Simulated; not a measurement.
## Simulated STM of CO on 2H-WSe2, other site

What would an STM show on CO on 2H-WSe2, other site at several biases?

Method: plane-wave DFT, PBE-D4, built-in PAW, in the first sound run; inputs show where later runs differ.

## Step 1: Set-up

The cell holds 29 atoms: 18 Se, 9 W, 1 O and 1 C. Cell: a = 9.960 Å, b = 9.960 Å, c = 24.991 Å, α = 90.0°, β = 90.0°, γ = 120.0°. Vacuum lies along c.

## Step 2: Relaxation

The structure is relaxed first, because levels and dipoles at a surface follow the positions of the outer atoms.

input.yaml

```yaml
crystal:
  lattice:
    - [9.96, 0.0, 0.0]
    - [-4.98, 8.6256130217, 0.0]
    - [0.0, 0.0, 24.9906879359]
  atoms:
    - { symbol: Se, position: [0.11111111, 0.22222222, 0.3401266913] }
    - { symbol: Se, position: [0.11111111, 0.55555556, 0.3401266913] }
    - { symbol: Se, position: [0.11111111, 0.88888889, 0.3401266913] }
    - { symbol: Se, position: [0.44444444, 0.22222222, 0.3401266913] }
    - { symbol: Se, position: [0.44444444, 0.55555556, 0.3401266913] }
    - { symbol: Se, position: [0.44444444, 0.88888889, 0.3401266913] }
    - { symbol: Se, position: [0.77777778, 0.22222222, 0.3401266913] }
    - { symbol: Se, position: [0.77777778, 0.55555556, 0.3401266913] }
    - { symbol: Se, position: [0.77777778, 0.88888889, 0.3401266913] }
    - { symbol: W, position: [0.0, 0.0, 0.4149615247] }
    - { symbol: W, position: [0.0, 0.33333333, 0.4149615247] }
    - { symbol: W, position: [0.0, 0.66666667, 0.4149615247] }
    - { symbol: W, position: [0.33333333, 0.0, 0.4149615247] }
    - { symbol: W, position: [0.33333333, 0.33333333, 0.4149615247] }
    - { symbol: W, position: [0.33333333, 0.66666667, 0.4149615247] }
    - { symbol: W, position: [0.66666667, 0.0, 0.4149615247] }
    - { symbol: W, position: [0.66666667, 0.33333333, 0.4149615247] }
    - { symbol: W, position: [0.66666667, 0.66666667, 0.4149615247] }
    - { symbol: Se, position: [0.11111111, 0.22222222, 0.489796358] }
    - { symbol: Se, position: [0.11111111, 0.55555556, 0.489796358] }
    - { symbol: Se, position: [0.11111111, 0.88888889, 0.489796358] }
    - { symbol: Se, position: [0.44444444, 0.22222222, 0.489796358] }
    - { symbol: Se, position: [0.44444444, 0.55555556, 0.489796358] }
    - { symbol: Se, position: [0.44444444, 0.88888889, 0.489796358] }
    - { symbol: Se, position: [0.77777778, 0.22222222, 0.489796358] }
    - { symbol: Se, position: [0.77777778, 0.55555556, 0.489796358] }
    - { symbol: Se, position: [0.77777778, 0.88888889, 0.489796358] }
    - { symbol: O, position: [0.2222222222, 0.1111111111, 0.6598733087] }
    - { symbol: C, position: [0.2222222222, 0.1111111111, 0.6138425631] }
kpoints:
  mp_grid: { grid: [4, 4, 1] }
hamiltonian:
  xc: pbe
  dispersion: d4
scf:
  occupations: { method: fermi_dirac, width: 0.05 }
  convergence: { dr2_threshold: 1.0e-08 }
efield:
  axis: 3
  dipole_correction: true
  ramp_position: 0.97
  ramp_width: 0.06
relax:
  f_tol: 0.015
  max_steps: 90
  constraints: [{ sites: [0] }]
output:
  write_potential: true
  write_density: true
  volumetric_format: npy
```

Launch:

```
> dft run input.yaml --threads 4 --pin off --max-ram 12288MiB --backend cpu --events-out ev --progress --plain --runs-dir out
```

Numbers of over 12 decimals in the logs are rounded to 6 here.

What it wrote:

```text
Warning: crystal.symmetry: narrowed to the stabiliser of the relax constraints — unitary ops 6 → 2; lowered at sites 0, 2, 3 (the operations that carried what is held of a site onto what its image site leaves free; the constrained walk keeps no symmetry that its constraints do not admit)
Engine: dft, aarch64-unknown-linux-gnu
Pseudopotentials: kind: paw
Pseudopotential: Se, paw, valence charge 16, recommended cutoff 420 eV (normal), Se.paw
Pseudopotential: W, paw, valence charge 14, recommended cutoff 420 eV (normal), W.paw
Pseudopotential: O, paw, valence charge 6, recommended cutoff 420 eV (normal), O.paw
Pseudopotential: C, paw, valence charge 4, recommended cutoff 420 eV (normal), C.paw
Functional definition: PBE
  parameter kappa = 0.804
  parameter beta = 0.066725
  exchange = pbe_x(kappa = kappa, mu = beta*pi^2/3)
  correlation = pbe_c(beta = beta)
Crystal: 29 atoms, lattice volume = 2146.978 Å³
Basis set: ecut = 420 eV, 41975 PW (Γ), exchange–correlation on 144×144×360 points (8 copies of the dense FFT grid, shifted against one another)
Bands: 255, of which v1, the nominal top of the filled ones, is band 212 counted from 1 (211 counted from 0)
Symmetry: 2 space group operations
k-points: 7 of 16 (time reversal used)
Non-local potential: Se, projectors of the file, l = 0: 2, l = 1: 2, l = 2: 3, l = 3: 1
Non-local potential: W, projectors of the file, l = 0: 3, l = 1: 2, l = 2: 2, l = 3: 1
Non-local potential: O, projectors of the file, l = 0: 2, l = 1: 2, l = 2: 1
Non-local potential: C, projectors of the file, l = 0: 2, l = 1: 2, l = 2: 1
PAW form: soft (Blöchl's): semilocal exchange-correlation on the pseudo side does not see the compensation charge
PAW one-centre angular grid: Se, 590 points (default); XC on 64 Gauss nodes
PAW one-centre angular grid: W, 590 points (default); XC on 64 Gauss nodes
PAW one-centre angular grid: O, 110 points (default); XC on 64 Gauss nodes
PAW one-centre angular grid: C, 110 points (default); XC on 64 Gauss nodes
Initial density: superposition of atomic densities (neutral atoms: chi_scale 0, normalization atom), corrected by the library's trained network
Initial wavefunctions: pseudopotential atomic-orbital guess
Functional: x = pbe(κ = 0.804, μ = 0.219515), c = pbe(β = 0.066725)
SCF iter   1: F=—  HF=-192743.437989 eV  |F-HF|=—  |Δ(HF+E_count)|=         —  Δρ=2.84e-3  dr2=2.16e-1  ethr=1.77e-3  p=-0.261 e·Å  D=-2.20e-2 V/Å  ΔV_dip=0.55 eV  dr2_dipole=3.22e-2  V_vac-E_F(+/−)=4.98/4.43 eV  ⟨swp⟩=7.0  Hψ=6850  notcnv=0  defer=33
efield: sawtooth ramp at fractional position 0.9700 (set: `efield.ramp_position`, or a place that a band, a saddle search or an elastic batch's reference lends), width 0.0600; the density the first Hamiltonian is built on has a dipole p = -0.261 e·Å; the dipole correction subtracts the counter field D = -2.20e-2 V/Å, which shifts the + side's vacuum level by +0.55 eV against the − side's; the planar-averaged density in the ramp window peaks in size at 1.0e-5 e/Å³
preconditioner: auto → Resta (q_TF=auto, 2.082 Å⁻¹)  ε∞=2.8  [insulator: Δε(μ)=1.080 eV  Ē_g=7.837 eV  σ=0.050 eV  W_gap=1.00  n_scr=334 (ndim 8)  ℏωp=10.4 eV  f_vac=0.692  D(μ)=0.00/eV (n_scr^D=0)  ε∞_Penn≈2.8  vacuum switching on, ρ_ref=4.5e-3 e/Å³]
SCF iter   2: F=—  HF=-192743.470988 eV  |F-HF|=—  |Δ(HF+E_count)|=   3.30e-2  Δρ=2.01e-3  dr2=3.69e-1  ethr=5.10e-5  p=-0.036 e·Å  D=-3.02e-3 V/Å  ΔV_dip=0.08 eV  dr2_dipole=3.35e-2  V_vac-E_F(+/−)=4.66/4.58 eV  ⟨swp⟩=2.4  Hψ=2800  notcnv=0  defer=177
SCF iter   3: F=—  HF=-192743.454120 eV  |F-HF|=—  |Δ(HF+E_count)|=   1.69e-2  Δρ=1.22e-3  dr2=9.59e-2  ethr=5.10e-5  p=-0.110 e·Å  D=-9.24e-3 V/Å  ΔV_dip=0.23 eV  dr2_dipole=2.57e-2  V_vac-E_F(+/−)=4.63/4.39 eV  ⟨swp⟩=2.7  Hψ=2186  notcnv=0  defer=177
SCF iter   4: F=—  HF=-192743.460129 eV  |F-HF|=—  |Δ(HF+E_count)|=   6.01e-3  Δρ=9.44e-4  dr2=6.46e-2  ethr=2.26e-5  p=0.001 e·Å  D=1.04e-4 V/Å  ΔV_dip=-0.00 eV  dr2_dipole=1.29e-3  V_vac-E_F(+/−)=4.41/4.41 eV  ⟨swp⟩=2.6  Hψ=2119  notcnv=0  defer=177
SCF iter   5: F=—  HF=-192743.454987 eV  |F-HF|=—  |Δ(HF+E_count)|=   5.14e-3  Δρ=2.35e-4  dr2=2.24e-3  ethr=1.52e-5  p=0.023 e·Å  D=1.92e-3 V/Å  ΔV_dip=-0.05 eV  dr2_dipole=9.75e-6  V_vac-E_F(+/−)=4.36/4.41 eV  ⟨swp⟩=2.0  Hψ=2312  notcnv=0  defer=161
SCF iter   6: F=—  HF=-192743.456285 eV  |F-HF|=—  |Δ(HF+E_count)|=   1.30e-3  Δρ=7.24e-5  dr2=2.73e-4  ethr=5.28e-7  p=0.030 e·Å  D=2.52e-3 V/Å  ΔV_dip=-0.06 eV  dr2_dipole=2.11e-8  V_vac-E_F(+/−)=4.34/4.40 eV  ⟨swp⟩=2.0  Hψ=2219  notcnv=0  defer=161
SCF iter   7: F=—  HF=-192743.456378 eV  |F-HF|=—  |Δ(HF+E_count)|=   9.35e-5  Δρ=3.75e-5  dr2=8.78e-5  ethr=6.44e-8  p=0.031 e·Å  D=2.61e-3 V/Å  ΔV_dip=-0.07 eV  dr2_dipole=5.03e-7  V_vac-E_F(+/−)=4.33/4.39 eV  ⟨swp⟩=2.0  Hψ=2093  notcnv=0  defer=161
SCF iter   8: F=—  HF=-192743.456350 eV  |F-HF|=—  |Δ(HF+E_count)|=   2.81e-5  Δρ=3.61e-5  dr2=1.05e-4  ethr=2.07e-8  p=0.031 e·Å  D=2.62e-3 V/Å  ΔV_dip=-0.07 eV  dr2_dipole=2.07e-8  V_vac-E_F(+/−)=4.33/4.39 eV  ⟨swp⟩=2.7  Hψ=2098  notcnv=0  defer=161
SCF iter   9: F=—  HF=-192743.456332 eV  |F-HF|=—  |Δ(HF+E_count)|=   1.84e-5  Δρ=7.86e-6  dr2=2.27e-6  ethr=2.07e-8  p=0.031 e·Å  D=2.59e-3 V/Å  ΔV_dip=-0.06 eV  dr2_dipole=3.70e-8  V_vac-E_F(+/−)=4.33/4.39 eV  ⟨swp⟩=2.0  Hψ=2049  notcnv=0  defer=161
SCF iter  10: F=—  HF=-192743.455859 eV  |F-HF|=—  |Δ(HF+E_count)|=   4.73e-4  Δρ=2.46e-6  dr2=1.44e-7  ethr=5.35e-10  p=0.031 e·Å  D=2.59e-3 V/Å  ΔV_dip=-0.06 eV  dr2_dipole=4.00e-9  V_vac-E_F(+/−)=4.33/4.39 eV  ⟨swp⟩=2.1  Hψ=2367  notcnv=0  defer=161
SCF iter  11: F=—  HF=-192743.455861 eV  |F-HF|=—  |Δ(HF+E_count)|=   2.02e-6  Δρ=2.22e-6  dr2=1.24e-7  ethr=3.39e-11  p=0.031 e·Å  D=2.60e-3 V/Å  ΔV_dip=-0.06 eV  dr2_dipole=1.16e-9  V_vac-E_F(+/−)=4.33/4.39 eV  ⟨swp⟩=3.0  Hψ=2316  notcnv=0  defer=161
SCF iter  12: F=—  HF=-192743.455861 eV  |F-HF|=—  |Δ(HF+E_count)|=   2.19e-8  Δρ=7.17e-7  dr2=6.81e-8  ethr=2.92e-11  p=0.031 e·Å  D=2.60e-3 V/Å  ΔV_dip=-0.06 eV  dr2_dipole=9.75e-9  V_vac-E_F(+/−)=4.33/4.39 eV  ⟨swp⟩=3.0  Hψ=2246  notcnv=0  defer=161
SCF iter  13: F=—  HF=-192743.455861 eV  |F-HF|=—  |Δ(HF+E_count)|=   2.42e-8  Δρ=4.13e-7  dr2=1.78e-8  ethr=1.61e-11  p=0.031 e·Å  D=2.60e-3 V/Å  ΔV_dip=-0.06 eV  dr2_dipole=4.28e-9  V_vac-E_F(+/−)=4.33/4.39 eV  ⟨swp⟩=2.0  Hψ=2021  notcnv=0  defer=161
[...]
SCF iter   4: F=—  HF=-192748.701514 eV  |F-HF|=—  |Δ(HF+E_count)|=   2.88e-6  Δρ=9.72e-6  dr2=2.22e-6  ethr=4.74e-9  p=0.000 e·Å  D=3.91e-5 V/Å  ΔV_dip=-0.00 eV  dr2_dipole=4.63e-8  V_vac-E_F(+/−)=4.34/4.34 eV  ⟨swp⟩=2.0  Hψ=2193  notcnv=0  defer=146
SCF iter   5: F=—  HF=-192748.701513 eV  |F-HF|=—  |Δ(HF+E_count)|=   1.19e-7  Δρ=4.74e-6  dr2=5.06e-7  ethr=5.23e-10  p=0.000 e·Å  D=3.76e-5 V/Å  ΔV_dip=-0.00 eV  dr2_dipole=4.91e-9  V_vac-E_F(+/−)=4.34/4.34 eV  ⟨swp⟩=3.0  Hψ=2204  notcnv=0  defer=146
SCF iter   6: F=—  HF=-192748.701513 eV  |F-HF|=—  |Δ(HF+E_count)|=   1.25e-9  Δρ=1.70e-6  dr2=1.94e-7  ethr=1.19e-10  p=0.000 e·Å  D=4.10e-5 V/Å  ΔV_dip=-0.00 eV  dr2_dipole=2.16e-8  V_vac-E_F(+/−)=4.34/4.34 eV  ⟨swp⟩=2.6  Hψ=2212  notcnv=0  defer=146
SCF iter   7: F=-192748.701514 eV  HF=-192748.701513 eV  |F-HF|=7.95e-8  |Δ(HF+E_count)|=   2.45e-8  Δρ=5.30e-7  dr2=5.17e-9  ethr=2.36e-12  p=0.000 e·Å  D=3.52e-5 V/Å  ΔV_dip=-0.00 eV  dr2_dipole=1.42e-12  V_vac-E_F(+/−)=4.34/4.34 eV  ⟨swp⟩=8.6  Hψ=10951  notcnv=0
SCF 36 converged in 7 iterations: F = -192748.701514 eV  dr2 = 5.17e-9
relax step  36: F+E_penalty+E_count = -192748.70151352 eV  Δ(F+E_penalty+E_count) = -4.827e-5 eV  max|allowed force component| = 1.868e-3 eV/Å  Δτ_max = 0.0028 Å  (7 SCF iters, accepted)
NSCF: frozen V_eff on 7 k-points
the band table was solved once a step of the walk had ended and its energy, with any forces and stress, was formed, with the checks that follow a solve (7557 applications of the Hamiltonian). They found nothing against the state; the energy, forces and stress were not computed again (output.eigenvalues in the input reference)
WARN: The output density's exchange-correlation potential varies sharply where the density is thin. Do not read a vacuum level from v_tot or v_xc, or from such a field of the output density. On a cell that repeats whose density bears no net charge and no dipole along the vacuum's axis use v_es (v_loc + v_h of the components); under efield.dipole_correction with no amplitude use v_es + v_field, which holds any externa [...]
SCF converged after 7 iterations
Free energy (F): -192748.701514 eV
Harris-Foulkes:  -192748.701513 eV  (|F-HF|=7.95e-8)
Internal energy: -192748.701513 eV  (E = F + TS)
E sigma→0 (E₀):  -192748.701513 eV
Entropy (-TS):   -0.000000 eV (-0.000 meV/atom)
Fermi energy:    0.278335 eV
Dipole field:    D = 0.000036 V/Å  (p = 0.000423 e·Å, saw-weighted, corrected)
Work function:   Φ+ = 4.3375 eV   Φ− = 4.3384 eV
Levels:          The Fermi level and band energies are counted from a zero that moves with the ramp; work functions are not
--- Per-component energies (eV) ---
  E_band       = -13105.839414
  E_kinetic    = 6445.440858
  E_local      = -527636.250547  (includes V_loc(G=0)·N_el)
  E_nonlocal   = -10631.101394
  E_hartree    = 260009.448367
  E_xc         = -4399.266573
  E_vxc        = -4068.921784  (∫ρ·V_xc dr)
  E_paw        = -111726.916501  (= ΣΔE_a)
  E_vpaw       = 2766.068586  (= ΣTr[D̂ρ^β])
  E_aug_tail   = -0.008733  (compensation charges beyond the density's cutoff)
  E_efield     = 0.000000  (sawtooth field / dipole correction)
  E_vefield    = 0.033378  (∫n·V_field dr)
  E_ewald      = 195200.139130
  E_disp       = -10.186119  (pairwise vdW)
  E_smearing   = -0.000000  (= −TS)
  E_closure    = -0.000000  (closes the sum)
  Σ components = -192748.701514   (vs F -192748.701514, Δ=0.00e0)
--- Forces (eV/Å), atoms counted from 1 ---
  atom   1  Se     0.00084599    -0.00048843     0.00136230
  atom   2  Se     0.00093557    -0.00015654     0.00084602
  atom   3  Se    -0.00087728     0.00129498     0.00029299
  atom   4  Se    -0.00156013     0.00011226     0.00029299
  atom   5  Se     0.00033937    -0.00082787     0.00012337
  atom   6  Se     0.00005673    -0.00003275     0.00086658
  atom   7  Se     0.00060335    -0.00073196     0.00084602
  atom   8  Se    -0.00120764     0.00069723     0.00039659
  atom   9  Se     0.00088664     0.00012003     0.00012337
  atom  10  W     -0.00035410     0.00067140     0.00016646
  atom  11  W      0.00091903    -0.00053061     0.00007075
  atom  12  W      0.00022263     0.00007815    -0.00036291
  atom  13  W     -0.00025897     0.00014952    -0.00036443
  atom  14  W     -0.00075850    -0.00002904     0.00016646
  atom  15  W      0.00104815     0.00004014     0.00006525
  atom  16  W      0.00048931    -0.00092780     0.00006525
  atom  17  W      0.00004363    -0.00023188    -0.00036291
  atom  18  W     -0.00125697     0.00072571     0.00005917
  atom  19  Se     0.00099328    -0.00057347    -0.00049523
  atom  20  Se     0.00090350    -0.00008323    -0.00054377
  atom  21  Se    -0.00175926    -0.00005575    -0.00186829
  atom  22  Se    -0.00083135     0.00155144    -0.00186829
  atom  23  Se     0.00019112    -0.00070919    -0.00014505
  atom  24  Se     0.00015599    -0.00009006     0.00027149
  atom  25  Se     0.00052383    -0.00074084    -0.00054377
  atom  26  Se    -0.00102682     0.00059284     0.00017320
  atom  27  Se     0.00070974     0.00018907    -0.00014505
  atom  28  O      0.00107400    -0.00062007    -0.00007556
  atom  29  C     -0.00104947     0.00060591     0.00056817
  max |Σ_I F_I| component: 1.88e-5 eV/Å
--- Band table (eV; the first three rows and the last of 7) ---
  k-point 0: bands = [... 208 lower, -1.6806, -0.7726, -0.4890, -0.4884, 1.0473, 1.0478, 1.6534, 1.6542, ... 39 higher]
  k-point 1: bands = [... 208 lower, -1.2807, -0.8110, -0.7085, -0.7080, 1.3418, 1.3429, 1.3653, 1.3712, ... 39 higher]
  k-point 2: bands = [... 208 lower, -1.0095, -1.0088, -1.0075, -0.9987, 1.2194, 1.2265, 1.6217, 1.6321, ... 39 higher]
  k-point 6: bands = [... 208 lower, -1.0098, -1.0094, -1.0069, -0.9992, 1.2214, 1.2240, 1.6235, 1.6357, ... 39 higher]
--- Relaxed structure (36 steps of the walk, 30 accepted, 0 SCFs on fresh bases) ---
  F+E_penalty+E_count = -192748.70151352 eV   max|allowed force component| = 1.868e-3 eV/Å
  atoms:
    - { symbol: Se, position: [0.111111, 0.222222, 0.340127] }
    - { symbol: Se, position: [0.111162, 0.555504, 0.340122] }
    - { symbol: Se, position: [0.111193, 0.888963, 0.340186] }
    - { symbol: Se, position: [0.444370, 0.222140, 0.340186] }
    - { symbol: Se, position: [0.444412, 0.555580, 0.340170] }
    - { symbol: Se, position: [0.444383, 0.888951, 0.340183] }
    - { symbol: Se, position: [0.777829, 0.222171, 0.340122] }
    - { symbol: Se, position: [0.777752, 0.555581, 0.340089] }
    - { symbol: Se, position: [0.777754, 0.888921, 0.340170] }
    - { symbol: W, position: [-1.222760151729637e-5, 0.000131972, 0.407019] }
    - { symbol: W, position: [3.741821912336962e-5, 0.333296, 0.407001] }
    - { symbol: W, position: [-7.143864667480404e-5, 0.666481, 0.406935] }
    - { symbol: W, position: [0.333356, -2.3107703916075593e-5, 0.407100] }
    - { symbol: W, position: [0.333201, 0.333346, 0.407019] }
    - { symbol: W, position: [0.333293, 0.666699, 0.407016] }
    - { symbol: W, position: [0.666634, 4.048554759272881e-5, 0.407016] }
    - { symbol: W, position: [0.666853, 0.333405, 0.406935] }
    - { symbol: W, position: [0.666679, 0.666654, 0.407004] }
    - { symbol: Se, position: [0.111076, 0.222257, 0.473933] }
    - { symbol: Se, position: [0.111061, 0.555524, 0.473867] }
    - { symbol: Se, position: [0.110682, 0.888557, 0.473761] }
    - { symbol: Se, position: [0.444777, 0.222652, 0.473761] }
    - { symbol: Se, position: [0.444429, 0.555587, 0.473873] }
    - { symbol: Se, position: [0.444528, 0.888806, 0.473918] }
    - { symbol: Se, position: [0.777809, 0.222272, 0.473867] }
    - { symbol: Se, position: [0.777822, 0.555511, 0.473830] }
    - { symbol: Se, position: [0.777747, 0.888905, 0.473873] }
    - { symbol: O, position: [0.345069, -0.011735, 0.607003] }
    - { symbol: C, position: [0.280701, 0.052632, 0.597381] }
```

The job ended after 1.6 h (4 threads of Arm Neoverse V1, shared host; peak memory 10 GiB; 6.3 h of CPU time).

Relaxation path (22 of 36):

```tsv
step	energy less that of the first step (eV)	largest force component (eV/Å)
1	0.0000	2.6580
3	-5.1640	0.1925
4	-5.2016	0.3402
6	-5.1714	2.5542
8	-5.2057	0.4790
9	-5.2056	0.6946
11	-5.2083	0.1024
13	-5.1986	1.5672
14	-5.2120	0.1605
16	-5.2115	0.9357
18	-5.2173	0.2595
19	-5.2194	0.3212
21	-5.2258	0.0203
23	-5.2177	1.4661
24	-5.2327	0.0313
26	-5.2365	0.4360
28	-5.2415	0.0292
29	-5.2423	0.4929
31	-5.2444	0.0104
33	-5.2455	0.1207
34	-5.2456	0.0154
36	-5.2457	0.0019
```

Relaxation steps 6, 9, 13, 16, 23, 30 were tried and not accepted.

The atoms that moved most (Å):

```tsv
atom	dx	dy	dz	length
O28	1.835	-1.060	-1.321	2.497
C29	0.874	-0.504	-0.411	1.089
Se22	0.001	0.004	-0.401	0.401
Se21	-0.003	-0.003	-0.401	0.401
Se26	0.001	0.000	-0.399	0.399
Se25	0.000	0.000	-0.398	0.398
Se20	0.000	0.000	-0.398	0.398
Se27	0.000	0.000	-0.398	0.398
```

Numbers from this step:

| Item | Value |
| --- | --- |
| dipole along the normal | 4.23e-4 e·Å |

The relaxation took 36 steps and lowered the energy by 5.2 eV; the largest force on the free atoms ends at 0.0019 eV/Å.

The gap is 1.54 eV.

(Part 1 of 3 ends here.)

[Logs are printed without paths, hosts, clocks, repeated set-up lines and the standing remarks that a program may print on its own settings, such as how far it seeks lower states.]

[Hosts, paths, dates, database ids (printed as entryN), source tags and the programs' standing remarks are cut or masked in the printed files.]
